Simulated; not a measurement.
Entries from a set of simulations; values are calculated unless marked as measured. Some values are withheld and marked by numbers in brackets.

### Stack of 1T-PtS2 under alpha-Ga2S3 ferroelectric layer, upper layer turned by 180° in a perpendicular field

The cell holds 8 atoms: 5 S, 1 Pt and 2 Ga. Cell: a = 3.576 Å, b = 3.576 Å, c = 30.002 Å, α = 90.0°, β = 90.0°, γ = 120.0°. Regions: layer 1: 1T-PtS2, 3 atoms (2 S and 1 Pt); layer 2: alpha-Ga2S3 ferroelectric layer, 5 atoms (3 S and 2 Ga). Vacuum lies along c.

```xyz
8
Lattice="3.5763 0.0000 0.0000 -1.7881 3.0971 0.0000 0.0000 0.0000 30.0020" Properties=species:S:1:pos:R:3
S     1.7881    1.0324    9.0000
Pt    0.0000    0.0000   10.2222
S     0.0000    2.0648   11.4411
S     0.0000    2.0648   15.0313
Ga    0.0000    0.0000   16.1044
S     0.0000    0.0000   18.3054
Ga    1.7881    1.0324   19.8450
S     0.0000    2.0648   21.0020
```

| Quantity | Value |
| --- | --- |
| method | plane-wave DFT, PBE-D3(BJ), built-in PAW (and 1 further level or step) |
| program | unnamed code |
| settings of one run | cutoff 420 eV, 18×18×1 k-mesh, smearing width 0.02585 eV, 2 layers, PAW set soft 2 |
| cost | 4 runs, 19 min in all on 2 threads of Intel Xeon at 2.50GHz (Skylake/Cascade Lake), shared host (the runs of this entry) |
| notes | The program’s warnings: xc potential rough in thin density. Semilocal functionals give gaps that are too small, and excitons are not included. Spin-orbit coupling is left out, which matters for the bands of elements this heavy. |
| gap without field | 0.785 eV |
| ionisation energy, upper face | 6.75 eV |
| electron affinity, upper face | 5.96 eV |
| step between the vacuum levels | [1] |
| equivalent conductor thickness, atoms held | 12.1 Å |

### Stack of 1T-PtS2 under 2H-MoTe2, shifted by two thirds of the diagonal in a perpendicular field

The cell holds 6 atoms: 2 S, 1 Pt, 2 Te and 1 Mo. Cell: a = 3.527 Å, b = 3.527 Å, c = 27.098 Å, α = 90.0°, β = 90.0°, γ = 120.0°. Regions: layer 1: 1T-PtS2, 3 atoms (2 S and 1 Pt); layer 2: 2H-MoTe2, 3 atoms (2 Te and 1 Mo). Vacuum lies along c.

```xyz
6
Lattice="3.5271 0.0000 0.0000 -1.7635 3.0545 0.0000 0.0000 0.0000 27.0982" Properties=species:S:1:pos:R:3
S     1.7635    1.0182    9.0000
Pt    0.0000    0.0000   10.2518
S     0.0000    2.0364   11.5001
Te    0.0000    0.0000   14.4862
Mo    1.7635    1.0182   16.2900
Te    0.0000    0.0000   18.0982
```

| Quantity | Value |
| --- | --- |
| method | plane-wave DFT, PBE-D3(BJ), built-in PAW (and 1 further level or step) |
| program | unnamed code |
| settings of one run | cutoff 420 eV, 18×18×1 k-mesh, smearing width 0.02585 eV, 2 layers, stack of 1T-PtS2 under 2H-MoTe2, shifted by two thirds of the diagonal, PAW set soft 2 |
| cost | 4 runs, 15 min in all on 2 threads of Intel Xeon at 2.50GHz (Skylake/Cascade Lake), shared host (the runs of this entry) |
| notes | The program’s warnings: xc potential rough in thin density. Semilocal functionals give gaps that are too small, and excitons are not included. Spin-orbit coupling is left out, which matters for the bands of elements this heavy. |
| gap without field | 0.584 eV |
| ionisation energy, upper face | 4.85 eV |
| electron affinity, upper face | 4.27 eV |
| step between the vacuum levels | -0.291 eV |
| equivalent conductor thickness, atoms held | 11.0 Å |

The induced dipole equals that of a perfect conductor 10.98 Å thick, while the outer atoms lie 9.10 Å apart; an out-of-plane ε follows only once a thickness t is chosen, by 1 − 1/ε = 10.98 Å / t. The two faces differ: the vacuum level above lies 0.29 eV lower than the one below.

Q: Give the missing entries.

[1] step between the vacuum levels (1T-PtS2 under alpha-Ga2S3 ferroelectric layer, AA'): 1.38 eV. The two faces differ: the vacuum level above lies 1.38 eV higher than the one below.

[Logs are printed without paths, hosts, clocks, repeated set-up lines and the standing remarks that a program may print on its own settings, such as how far it seeks lower states.]

[Hosts, paths, dates, database ids (printed as entryN), source tags and the programs' standing remarks are cut or masked in the printed files.]

[Maps of the electrostatic potential energy from the program leave out the sawtooth potential of an applied field or a dipole correction, so their vacuum need not be flat; planar profiles and work functions include it.]
